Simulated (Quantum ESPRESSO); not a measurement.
# arsenene, 1 layer, stepped through biaxial strain, part 4 of 6

Wanted: a table for arsenene, 1 layer against biaxial strain, and what can be fitted to it.

Quantum ESPRESSO 7.5; plane-wave DFT, PBE, GBRV ultrasoft pseudopotentials.

So far. Step 3 (Relaxing the ions, -4 %): The relaxation lowers the energy by 6 meV an atom. Step 6 (Bands along a path, -4 %): Along this path the valence top lies at Γ and the conduction bottom between Γ and M.

### 7. Self-consistent run, -4 %

Level of this step: plane-wave DFT, PBE, PseudoDojo fully relativistic norm-conserving pseudopotentials (Quantum ESPRESSO 7.5).

File m0.soc.in:

```
&control
  prefix = 'm0.soc'
  outdir = './out'
  pseudo_dir = './pseudo'
  calculation = 'scf'
  tprnfor = .true.
/
&system
  ibrav = 0
  nat = 2
  ntyp = 1
  ecutwfc = 76
  ecutrho = 304
  occupations = 'smearing'
  smearing = 'fd'
  degauss = 0.002
  noncolin = .true.
  lspinorb = .true.
  nbnd = 36
/
&electrons
  conv_thr = 1e-07
  mixing_beta = 0.4
  electron_maxstep = 120
  mixing_mode = 'plain'
/
ATOMIC_SPECIES
  As  74.9216  As.dojo-fr-pbe-0.4-standard.upf
CELL_PARAMETERS angstrom
  3.46575329280000 0.00000000000000 0.00000000000000
  -1.73287664640000 3.00143039424000 0.00000000000000
  0.00000000000000 0.00000000000000 16.40000000000000
ATOMIC_POSITIONS crystal
  As  0.666666666700 0.333333333300 0.456150215200
  As  0.333333333300 0.666666666700 0.543849784800
K_POINTS automatic
  6 6 1 0 0 0
```

The run is started by

```bash
$ OMP_NUM_THREADS=1 mpirun -n 4 pw.x -nk 2 -in m0.soc.in > m0.soc.out
```

What it wrote:

```text
[banner, memory and clock lines left out]
Program PWSCF v.7.5 starts
[citation notice left out]

[...]
Message from routine setup:
[...]
bravais-lattice index     =            0
     lattice parameter (alat)  =       6.5493  a.u.
     unit-cell volume          =    1151.2413 (a.u.)^3
     number of atoms/cell      =            2
     number of atomic types    =            1
     number of electrons       =        30.00
     number of Kohn-Sham states=           36
     kinetic-energy cutoff     =      76.0000  Ry
     charge density cutoff     =     304.0000  Ry
     scf convergence threshold =      1.0E-07
     mixing beta               =       0.4000
     number of iterations used =            8  plain     mixing
     Exchange-correlation= PBE
                           (   1   4   3   4   0   0   0)
     Non magnetic calculation with spin-orbit

[...]
PseudoPot. # 1 for As read from file:
     ./pseudo/As.dojo-fr-pbe-0.4-standard.upf
     Pseudo is Norm-conserving + core correction, Zval = 15.0
     Generated using ONCVPSP code by D. R. Hamann
     Using radial grid of 1358 points, 10 beta functions with:
                l(1) =   0
                l(2) =   0
                l(3) =   1
                l(4) =   1
                l(5) =   1
                l(6) =   1
                l(7) =   2
                l(8) =   2
                l(9) =   2
               l(10) =   2

     atomic species   valence    mass     pseudopotential
     As               15.00    74.92160     As( 1.00)

     12 Sym. Ops., with inversion, found

[...]
number of k points=     7  Fermi-Dirac smearing, width (Ry)=  0.0020
[...]
Dense  grid:   103049 G-vectors     FFT dimensions: (  40,  40, 180)

     Initial potential from superposition of free atoms

     starting charge      29.9995, renormalised to      30.0000

     negative rho (up, down):  1.312E-05 0.000E+00
     Starting wfcs are   36 randomized atomic wfcs

     per-process dynamical memory:    97.3 Mb

     Self-consistent Calculation

     iteration #  1     ecut=    76.00 Ry     beta= 0.40
     Davidson diagonalization with overlap
     ethr =  1.00E-02,  avg # of iterations =  3.4

     Threshold (ethr) on eigenvalues was too large:
     Diagonalizing with lowered threshold

     Davidson diagonalization with overlap
     ethr =  7.58E-05,  avg # of iterations =  4.3

     negative rho (up, down):  6.318E-06 0.000E+00

     total energy              =    -424.15572063 Ry
     estimated scf accuracy    <       0.02480672 Ry

     iteration #  2     ecut=    76.00 Ry     beta= 0.40
[...]
negative rho (up, down):  6.939E-07 0.000E+00

[...]
total energy              =    -424.15518878 Ry
     estimated scf accuracy    <       0.00622099 Ry

     iteration #  3     ecut=    76.00 Ry     beta= 0.40
[...]
negative rho (up, down):  1.607E-08 0.000E+00

[...]
total energy              =    -424.15568387 Ry
     estimated scf accuracy    <       0.00023750 Ry

     iteration #  4     ecut=    76.00 Ry     beta= 0.40
[...]
total energy              =    -424.15572142 Ry
     estimated scf accuracy    <       0.00001713 Ry

     iteration #  5     ecut=    76.00 Ry     beta= 0.40
[...]
total energy              =    -424.15572269 Ry
     estimated scf accuracy    <       0.00000196 Ry

     iteration #  6     ecut=    76.00 Ry     beta= 0.40
[...]
End of self-consistent calculation

          k = 0.0000 0.0000 0.0000 ( 12825 PWs)   bands (ev):

   -36.9615 -36.9615 -36.9363 -36.9363 -36.9158 -36.9158 -36.8859 -36.8859
   -36.2433 -36.2433 -36.2392 -36.2392 -36.2197 -36.2197 -36.1466 -36.1466
   -36.1425 -36.1425 -36.1387 -36.1387 -15.3347 -15.3347  -8.8850  -8.8850
    -2.4005  -2.4005  -1.0224  -1.0224  -0.7731  -0.7731   1.3359   1.3359
     2.4202   2.4202   2.6656   2.6656

          k = 0.0000 0.1925 0.0000 ( 12842 PWs)   bands (ev):

   -36.9595 -36.9595 -36.9382 -36.9382 -36.9116 -36.9116 -36.8862 -36.8862
   -36.2440 -36.2440 -36.2349 -36.2349 -36.2164 -36.2164 -36.1520 -36.1520
   -36.1472 -36.1472 -36.1365 -36.1365 -14.9258 -14.9258  -8.7559  -8.7559
    -3.4618  -3.4618  -2.1765  -2.1765  -1.6636  -1.6636   1.1784   1.1784
     3.0626   3.0626   3.1839   3.1839

[...]
the Fermi energy is    -0.3049 ev

!    total energy              =    -424.15572296 Ry
     estimated scf accuracy    <       0.00000006 Ry
     smearing contrib. (-TS)   =      -0.00000000 Ry
     internal energy E=F+TS    =    -424.15572296 Ry

     The total energy is F=E-TS. E is the sum of the following terms:
     one-electron contribution =   -1261.76870945 Ry
     hartree contribution      =     633.65233460 Ry
     xc contribution           =     -94.96397725 Ry
     ewald contribution        =     298.92462913 Ry

     convergence has been achieved in   6 iterations

     Forces acting on atoms (cartesian axes, Ry/au):

     atom    1 type  1   force =     0.00000000    0.00000000    0.00488407
     atom    2 type  1   force =     0.00000000    0.00000000   -0.00488407

     Total force =     0.006907     Total SCF correction =     0.001686
     SCF correction compared to forces is large: reduce conv_thr to get better values

[...]
```

It took 28 s on 4 MPI ranks of Arm Neoverse V1, shared host; peak memory 0.71 GiB.

Numbers from this step:

| Property | Result |
| --- | --- |
| free energy | -5770.9326 eV |
| Fermi energy | -0.3049 eV |
| valence top, on the run's zero | -0.7731 eV |
| conduction bottom, on the run's zero | 0.2118 eV |
| gap by band count | 0.9849 eV |

### 8. Bands along a path, -4 %

File m0.soc.bands.in:

```
&control
  prefix = 'm0.soc.bands'
  outdir = './out'
  pseudo_dir = './pseudo'
  calculation = 'bands'
/
&system
  ibrav = 0
  nat = 2
  ntyp = 1
  ecutwfc = 76
  ecutrho = 304
  occupations = 'smearing'
  smearing = 'fd'
  degauss = 0.002
  noncolin = .true.
  lspinorb = .true.
  nbnd = 36
/
&electrons
  conv_thr = 1e-07
  mixing_beta = 0.4
  electron_maxstep = 120
  mixing_mode = 'plain'
/
ATOMIC_SPECIES
  As  74.9216  As.dojo-fr-pbe-0.4-standard.upf
CELL_PARAMETERS angstrom
  3.46575329280000 0.00000000000000 0.00000000000000
  -1.73287664640000 3.00143039424000 0.00000000000000
  0.00000000000000 0.00000000000000 16.40000000000000
ATOMIC_POSITIONS crystal
  As  0.666666666700 0.333333333300 0.456150215200
  As  0.333333333300 0.666666666700 0.543849784800
K_POINTS crystal_b
4
  0.0000000000 0.0000000000 0.0000000000 10
  0.5000000000 0.0000000000 0.0000000000 10
  0.3333333333 0.3333333333 0.0000000000 10
  0.0000000000 0.0000000000 0.0000000000 1
```

The run is started by

```bash
$ cp -r out/m0.soc.save out/m0.soc.bands.save
$ cp out/m0.soc.xml out/m0.soc.bands.xml
$ OMP_NUM_THREADS=1 mpirun -n 4 pw.x -nk 4 -in m0.soc.bands.in > m0.soc.bands.out
```

What it wrote:

```text
[banner, memory and clock lines left out]
Program PWSCF v.7.5 starts
[citation notice left out]

[...]
Message from routine setup:
[...]
bravais-lattice index     =            0
     lattice parameter (alat)  =       6.5493  a.u.
     unit-cell volume          =    1151.2413 (a.u.)^3
     number of atoms/cell      =            2
     number of atomic types    =            1
     number of electrons       =        30.00
     number of Kohn-Sham states=           36
     kinetic-energy cutoff     =      76.0000  Ry
     charge density cutoff     =     304.0000  Ry
     Exchange-correlation= PBE
                           (   1   4   3   4   0   0   0)
     Non magnetic calculation with spin-orbit

[...]
PseudoPot. # 1 for As read from file:
     ./pseudo/As.dojo-fr-pbe-0.4-standard.upf
     Pseudo is Norm-conserving + core correction, Zval = 15.0
     Generated using ONCVPSP code by D. R. Hamann
     Using radial grid of 1358 points, 10 beta functions with:
                l(1) =   0
                l(2) =   0
                l(3) =   1
                l(4) =   1
                l(5) =   1
                l(6) =   1
                l(7) =   2
                l(8) =   2
                l(9) =   2
               l(10) =   2

     atomic species   valence    mass     pseudopotential
     As               15.00    74.92160     As( 1.00)

     12 Sym. Ops., with inversion, found

[...]
number of k points=    31  Fermi-Dirac smearing, width (Ry)=  0.0020
[...]
Dense  grid:   103049 G-vectors     FFT dimensions: (  40,  40, 180)

     The potential is recalculated from file :
     ./out/m0.soc.bands.save/charge-density

     Starting wfcs are   36 randomized atomic wfcs

     Band Structure Calculation
     Davidson diagonalization with overlap

     ethr =  3.33E-10,  avg # of iterations = 25.3

     End of band structure calculation

          k = 0.0000 0.0000 0.0000 ( 12825 PWs)   bands (ev):

   -36.9625 -36.9625 -36.9372 -36.9372 -36.9166 -36.9166 -36.8867 -36.8867
   -36.2442 -36.2442 -36.2402 -36.2402 -36.2206 -36.2206 -36.1475 -36.1475
   -36.1433 -36.1433 -36.1396 -36.1396 -15.3354 -15.3354  -8.8851  -8.8851
    -2.4006  -2.4006  -1.0231  -1.0231  -0.7737  -0.7737   1.3352   1.3352
     2.4197   2.4197   2.6652   2.6652

          k = 0.0500 0.0289 0.0000 ( 12807 PWs)   bands (ev):

   -36.9622 -36.9622 -36.9374 -36.9374 -36.9162 -36.9162 -36.8867 -36.8867
   -36.2443 -36.2443 -36.2395 -36.2395 -36.2203 -36.2203 -36.1478 -36.1478
   -36.1442 -36.1442 -36.1391 -36.1391 -15.2983 -15.2983  -8.8691  -8.8691
    -2.3799  -2.3799  -1.3625  -1.3625  -0.9615  -0.9615   1.6384   1.6384
     2.4000   2.4000   2.6837   2.6837

[...]
```

Wall time 76 s (4 MPI ranks); peak memory 0.75 GiB.

This step gave:

* valence top, on the run's zero: -0.7737 eV
* conduction bottom, on the run's zero: 0.2312 eV
* gap by band count: 1.005 eV

Band numbers count within the set of bands kept for display. The electronic bands at the labelled points (eV, zero at the highest filled level of the SCF mesh; v1 is the highest filled band, c1 the lowest empty one):

| point | v4 | v3 | v2 | v1 | c1 | c2 | c3 | c4 |
| --- | --- | --- | --- | --- | --- | --- | --- | --- |
| Γ | -0.25 | -0.25 | 0.00 | 0.00 | 2.11 | 2.11 | 3.19 | 3.19 |
| halfway | -1.50 | -1.50 | -1.24 | -1.24 | 1.23 | 1.23 | 3.95 | 3.95 |
| M | -2.50 | -2.50 | -2.24 | -2.24 | 1.57 | 1.57 | 2.26 | 2.26 |
| halfway | -3.21 | -3.21 | -2.40 | -2.40 | 1.82 | 1.82 | 3.35 | 3.35 |
| K | -2.82 | -2.82 | -2.75 | -2.75 | 1.05 | 1.05 | 3.90 | 3.90 |
| halfway | -2.79 | -2.79 | -1.21 | -1.21 | 2.22 | 2.22 | 3.08 | 3.08 |
| Γ | -0.25 | -0.25 | 0.00 | 0.00 | 2.11 | 2.11 | 3.19 | 3.19 |

Along this path the valence top lies at Γ and the conduction bottom between Γ and M.

### 9. Relaxing the ions, -3 %

Level of this step: plane-wave DFT, PBE, GBRV ultrasoft pseudopotentials (Quantum ESPRESSO 7.5).

File m1.relax.in:

```
&control
  prefix = 'm1.relax'
  outdir = './out'
  pseudo_dir = './pseudo'
  nstep = 40
  forc_conv_thr = 0.0003
  calculation = 'relax'
  tstress = .true.
/
&system
  ibrav = 0
  nat = 2
  ntyp = 1
  ecutwfc = 50
  ecutrho = 250
  occupations = 'smearing'
  smearing = 'fd'
  degauss = 0.002
/
&electrons
  conv_thr = 1e-09
  mixing_beta = 0.4
  electron_maxstep = 120
  mixing_mode = 'plain'
/
&ions
/
ATOMIC_SPECIES
  As  74.9216  as_pbe_v1.uspp.F.UPF
CELL_PARAMETERS angstrom
  3.50185488960000 0.00000000000000 0.00000000000000
  -1.75092744480000 3.03269529418000 0.00000000000000
  0.00000000000000 0.00000000000000 16.40000000000000
ATOMIC_POSITIONS crystal
  As  0.666666666700 0.333333333300 0.457398457800
  As  0.333333333300 0.666666666700 0.542601542200
K_POINTS automatic
  12 12 1 0 0 0
```

The run is started by

```bash
$ OMP_NUM_THREADS=1 mpirun -n 4 pw.x -nk 4 -in m1.relax.in > m1.relax.out
```

What it wrote:

```text
[banner, memory and clock lines left out]
Program PWSCF v.7.5 starts
[...]
Message from routine setup:
[...]
number of electrons       =        10.00
     number of Kohn-Sham states=            9
     kinetic-energy cutoff     =      50.0000  Ry
     charge density cutoff     =     250.0000  Ry
[...]
number of k points=    19  Fermi-Dirac smearing, width (Ry)=  0.0020
[...]
Dense  grid:    78371 G-vectors     FFT dimensions: (  36,  36, 160)
[...]
negative rho (up, down):  7.691E-05 0.000E+00
     Starting wfcs are    8 randomized atomic wfcs +    1 random wfcs
[...]
negative rho (up, down):  1.383E-05 0.000E+00
[...]
estimated scf accuracy    <       0.02246253 Ry
[...]
negative rho (up, down):  3.279E-05 0.000E+00
[...]
estimated scf accuracy    <       0.00628901 Ry
[...]
negative rho (up, down):  4.766E-05 0.000E+00
[...]
estimated scf accuracy    <       0.00020607 Ry
[...]
negative rho (up, down):  5.920E-05 0.000E+00
[...]
estimated scf accuracy    <       0.00001484 Ry
[...]
negative rho (up, down):  6.707E-05 0.000E+00
[...]
estimated scf accuracy    <       0.00001338 Ry
[...]
negative rho (up, down):  7.118E-05 0.000E+00
[...]
estimated scf accuracy    <       0.00000673 Ry
[...]
negative rho (up, down):  7.433E-05 0.000E+00
[...]
estimated scf accuracy    <       0.00000235 Ry
[...]
negative rho (up, down):  7.617E-05 0.000E+00
[...]
estimated scf accuracy    <       0.00000020 Ry
[...]
negative rho (up, down):  7.729E-05 0.000E+00
[...]
estimated scf accuracy    <          5.2E-09 Ry
[...]
negative rho (up, down):  7.794E-05 0.000E+00
[...]
estimated scf accuracy    <       0.00000002 Ry
[...]
negative rho (up, down):  7.836E-05 0.000E+00
[...]
estimated scf accuracy    <          1.5E-09 Ry
[...]
negative rho (up, down):  7.899E-05 0.000E+00
[...]
the Fermi energy is    -1.3679 ev
!    total energy              =     -80.53982034 Ry
     estimated scf accuracy    <          2.3E-10 Ry
     smearing contrib. (-TS)   =      -0.00000000 Ry
     internal energy E=F+TS    =     -80.53982034 Ry
[...]
one-electron contribution =    -104.19306454 Ry
     hartree contribution      =      54.12000356 Ry
     xc contribution           =     -63.07681669 Ry
     ewald contribution        =      32.61005732 Ry
     convergence has been achieved in  12 iterations
     negative rho (up, down):  7.899E-05 0.000E+00
[...]
Total force =     0.023497     Total SCF correction =     0.000015
[...]
negative rho (up, down):  7.899E-05 0.000E+00
[...]
negative rho (up, down):  8.052E-05 0.000E+00
[...]
negative rho (up, down):  7.830E-05 0.000E+00
[...]
estimated scf accuracy    <       0.00003727 Ry
[...]
negative rho (up, down):  7.784E-05 0.000E+00
[...]
estimated scf accuracy    <       0.00000473 Ry
[...]
negative rho (up, down):  7.788E-05 0.000E+00
[...]
estimated scf accuracy    <       0.00000045 Ry
[...]
negative rho (up, down):  7.799E-05 0.000E+00
[...]
estimated scf accuracy    <       0.00000002 Ry
[...]
negative rho (up, down):  7.807E-05 0.000E+00
[...]
estimated scf accuracy    <          4.6E-09 Ry
[...]
negative rho (up, down):  7.824E-05 0.000E+00
[...]
the Fermi energy is    -1.3400 ev
!    total energy              =     -80.54021115 Ry
     estimated scf accuracy    <          3.1E-11 Ry
     smearing contrib. (-TS)   =      -0.00000000 Ry
     internal energy E=F+TS    =     -80.54021115 Ry
[...]
one-electron contribution =    -103.85603059 Ry
     hartree contribution      =      53.96203795 Ry
     xc contribution           =     -63.06532063 Ry
     ewald contribution        =      32.41910212 Ry
     convergence has been achieved in   6 iterations
     negative rho (up, down):  7.824E-05 0.000E+00
[...]
Total force =     0.009810     Total SCF correction =     0.000000
[...]
negative rho (up, down):  7.824E-05 0.000E+00
[...]
negative rho (up, down):  7.893E-05 0.000E+00
[...]
negative rho (up, down):  7.771E-05 0.000E+00
[...]
estimated scf accuracy    <       0.00001872 Ry
[...]
negative rho (up, down):  7.739E-05 0.000E+00
[...]
estimated scf accuracy    <       0.00000244 Ry
[...]
negative rho (up, down):  7.742E-05 0.000E+00
[...]
estimated scf accuracy    <       0.00000025 Ry
[...]
negative rho (up, down):  7.747E-05 0.000E+00
[...]
estimated scf accuracy    <       0.00000001 Ry
[...]
negative rho (up, down):  7.753E-05 0.000E+00
[...]
estimated scf accuracy    <          2.8E-09 Ry
[...]
negative rho (up, down):  7.757E-05 0.000E+00
[...]
estimated scf accuracy    <          6.5E-11 Ry
[...]
negative rho (up, down):  7.765E-05 0.000E+00
[...]
the Fermi energy is    -1.3208 ev
!    total energy              =     -80.54029507 Ry
     estimated scf accuracy    <          1.2E-11 Ry
     smearing contrib. (-TS)   =      -0.00000000 Ry
     internal energy E=F+TS    =     -80.54029507 Ry
[...]
one-electron contribution =    -103.61308096 Ry
     hartree contribution      =      53.84802938 Ry
     xc contribution           =     -63.05711505 Ry
     ewald contribution        =      32.28187156 Ry
     convergence has been achieved in   7 iterations
     negative rho (up, down):  7.765E-05 0.000E+00
[...]
Total force =     0.000178     Total SCF correction =     0.000002
[...]
negative rho (up, down):  7.765E-05 0.000E+00
[...]
```

Elapsed: 26 s, on 4 MPI ranks; peak memory 0.53 GiB; 1.7 min of CPU time.

The steps of the relaxation:

| step | energy less that of the first step (eV) | largest force (eV/Å) |
| --- | --- | --- |
| 1 | 0.0000 | 0.4272 |
| 2 | -0.0053 | 0.1784 |
| 3 | -0.0065 | 0.0032 |

The atoms that moved most (Å):

| atom | dx | dy | dz | length |
| --- | --- | --- | --- | --- |
| As1 | 0.000 | 0.000 | -0.015 | 0.015 |
| As2 | 0.000 | 0.000 | 0.015 | 0.015 |

The relaxed structure:

```
CELL_PARAMETERS angstrom
3.50185 0.00000 0.00000
-1.75093 3.03270 0.00000
0.00000 0.00000 16.40000
ATOMIC_POSITIONS crystal
As 0.66667 0.33333 0.45648
As 0.33333 0.66667 0.54352
```

The relaxation lowers the energy by 3 meV an atom.

This step gave:

| Item | Value |
| --- | --- |
| free energy | -1095.8065 eV |
| Fermi energy | -1.321 eV |

### 10. SCF with pw.x, -3 %

File m1.scf.in:

```
&control
  prefix = 'm1.scf'
  outdir = './out'
  pseudo_dir = './pseudo'
  calculation = 'scf'
  tprnfor = .true.
/
&system
  ibrav = 0
  nat = 2
  ntyp = 1
  ecutwfc = 40
  ecutrho = 200
  occupations = 'smearing'
  smearing = 'fd'
  degauss = 0.002
  nbnd = 9
/
&electrons
  conv_thr = 1e-09
  mixing_beta = 0.4
  electron_maxstep = 120
  mixing_mode = 'plain'
/
ATOMIC_SPECIES
  As  74.9216  as_pbe_v1.uspp.F.UPF
CELL_PARAMETERS angstrom
  3.50185488960000 0.00000000000000 0.00000000000000
  -1.75092744480000 3.03269529418000 0.00000000000000
  0.00000000000000 0.00000000000000 16.40000000000000
ATOMIC_POSITIONS crystal
  As  0.666666666700 0.333333333300 0.456478061400
  As  0.333333333300 0.666666666700 0.543521938600
K_POINTS automatic
  12 12 1 0 0 0
```

The run is started by

```bash
$ OMP_NUM_THREADS=1 mpirun -n 4 pw.x -nk 4 -in m1.scf.in > m1.scf.out
```

What it wrote:

```text
[banner, memory and clock lines left out]
Program PWSCF v.7.5 starts
[...]
Message from routine setup:
[...]
number of electrons       =        10.00
     number of Kohn-Sham states=            9
     kinetic-energy cutoff     =      40.0000  Ry
     charge density cutoff     =     200.0000  Ry
[...]
number of k points=    19  Fermi-Dirac smearing, width (Ry)=  0.0020
[...]
Dense  grid:    56065 G-vectors     FFT dimensions: (  30,  30, 144)
[...]
negative rho (up, down):  8.514E-05 0.000E+00
     Starting wfcs are    8 randomized atomic wfcs +    1 random wfcs
[...]
negative rho (up, down):  1.271E-04 0.000E+00
[...]
estimated scf accuracy    <       0.02227073 Ry
[...]
negative rho (up, down):  1.680E-04 0.000E+00
[...]
estimated scf accuracy    <       0.00607037 Ry
[...]
negative rho (up, down):  1.751E-04 0.000E+00
[...]
estimated scf accuracy    <       0.00024497 Ry
[...]
negative rho (up, down):  1.783E-04 0.000E+00
[...]
estimated scf accuracy    <       0.00001072 Ry
[...]
negative rho (up, down):  1.809E-04 0.000E+00
[...]
estimated scf accuracy    <       0.00000481 Ry
[...]
negative rho (up, down):  1.835E-04 0.000E+00
[...]
estimated scf accuracy    <       0.00000028 Ry
[...]
negative rho (up, down):  1.852E-04 0.000E+00
[...]
estimated scf accuracy    <       0.00000006 Ry
[...]
negative rho (up, down):  1.863E-04 0.000E+00
[...]
estimated scf accuracy    <       0.00000002 Ry
[...]
negative rho (up, down):  1.881E-04 0.000E+00
[...]
the Fermi energy is    -1.3202 ev
!    total energy              =     -80.54011879 Ry
     estimated scf accuracy    <          4.7E-10 Ry
     smearing contrib. (-TS)   =      -0.00000000 Ry
     internal energy E=F+TS    =     -80.54011879 Ry
[...]
one-electron contribution =    -103.61102634 Ry
     hartree contribution      =      53.84760968 Ry
     xc contribution           =     -63.05857367 Ry
     ewald contribution        =      32.28187153 Ry
     convergence has been achieved in   9 iterations
     negative rho (up, down):  1.881E-04 0.000E+00
[...]
Total force =     0.000490     Total SCF correction =     0.000011
[...]
```

Wall time 7.1 s (4 MPI ranks); peak memory 0.41 GiB.

This step gave:

```
free energy                          : -1095.8041 eV
Fermi energy                         : -1.320 eV
valence top, on the run's zero       : -2.004 eV
conduction bottom, on the run's zero : -0.7297 eV
gap by band count                    : 1.274 eV
```

(Part 4 of 6 ends here.)

[Logs are printed without paths, hosts, clocks, repeated set-up lines and the standing remarks that a program may print on its own settings, such as how far it seeks lower states.]

[Hosts, paths, dates, database ids (printed as entryN), source tags and the programs' standing remarks are cut or masked in the printed files.]

[Maps of the electrostatic potential energy from the unnamed code leave out the sawtooth potential of an applied field or a dipole correction, so their vacuum need not be flat; planar profiles and work functions include it.]
